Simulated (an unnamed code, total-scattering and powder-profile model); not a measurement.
# Cell from a noisy scan: Ba2Mo

Simulated profile: kinematic lines, pseudo-Voigt shape with a Gaussian part from the instrument and a Lorentzian part 0.9λ/(D cos θ) + 4ε tan θ from the sample; no absorption or asymmetry.

Set-up: X-rays of λ = 0.4138 Å; 2° to 25° in steps of 0.005°; instrument width H² = U tan²θ + V tan θ + W with U = 0.00103, V = -4.7e-05, W = 0.000141 deg²; strongest peak 10000 counts, Poisson noise, background 5 % of it at low angle. The phase is pure Ba2Mo. The structure is made up (other elements in a known structure type) and was relaxed with DFT (PBE) in that symmetry; it need not be stable. Peaks picked from the smoothed scan:

```tsv
2θ (°)	height	FWHM (°)
5.327	17.7	0.029
6.152	25.4	0.030
8.704	100.0	0.031
10.210	9.0	0.032
10.665	7.5	0.032
12.321	17.8	0.033
13.432	4.1	0.031
13.782	10.6	0.034
15.104	38.1	0.033
16.028	3.0	0.035
17.458	11.4	0.036
18.264	2.8	0.035
18.526	5.3	0.034
19.538	15.5	0.035
20.265	1.0	0.046
20.500	2.8	0.038
21.422	3.4	0.040
22.088	1.5	0.040
22.310	2.0	0.040
23.163	15.8	0.037
23.788	1.4	0.052
24.787	1.4	0.051
```

Picked widths are read at half the prominence, so those of peaks with close neighbours or at the end of the range are artefacts.

**Task.** Index the well-separated peaks and refine the cell.

On cubic axes (1/d² = (h² + k² + l²)/a²) the peaks free of neighbours at other d are 5.327° = 111, 6.152° = 200, 8.704° = 220, 10.210° = 311, 10.665° = 222, 12.321° = 400, 13.432° = 331, 13.782° = 420, 15.104° = 422, 16.028° = 511+333, 17.458° = 440, 18.264° = 531, 18.526° = 442+600, 19.538° = 620, 20.500° = 622, 21.422° = 444, 22.310° = 640, 23.163° = 642. Least squares on the picked positions gives a = 7.7121 Å, r.m.s. 0.0007° in 2θ. The other picked peaks are weak, overlap or lie at the end of the range, and are left out of the fit.

The simulation used a = 7.7121 Å in Fm-3m, with crystallites of 100 nm and microstrain 0.0002; 22 lines above 0.2 % of the strongest lie in the range and 22 maxima were picked. The fitted edges miss the true ones by up to 0.0000 Å.

All indices obey h, k, l all odd or all even, so the lattice is face-centred (F). The space group sets no further condition on zones or rows. Absences alone leave F23, Fm-3, F432, F-43m and Fm-3m; intensities must choose among them.

Measured cost: 4.4 s on 4 threads of Arm Neoverse V1, shared host (unnamed code, cell relaxation, PBE, Ba2Mo, 3 atoms, k-mesh 6×6×6, cutoff 420 eV).

[Logs are printed without paths, hosts, clocks, repeated set-up lines and the standing remarks that a program may print on its own settings, such as how far it seeks lower states.]

[A formula made up here can match a known compound.]
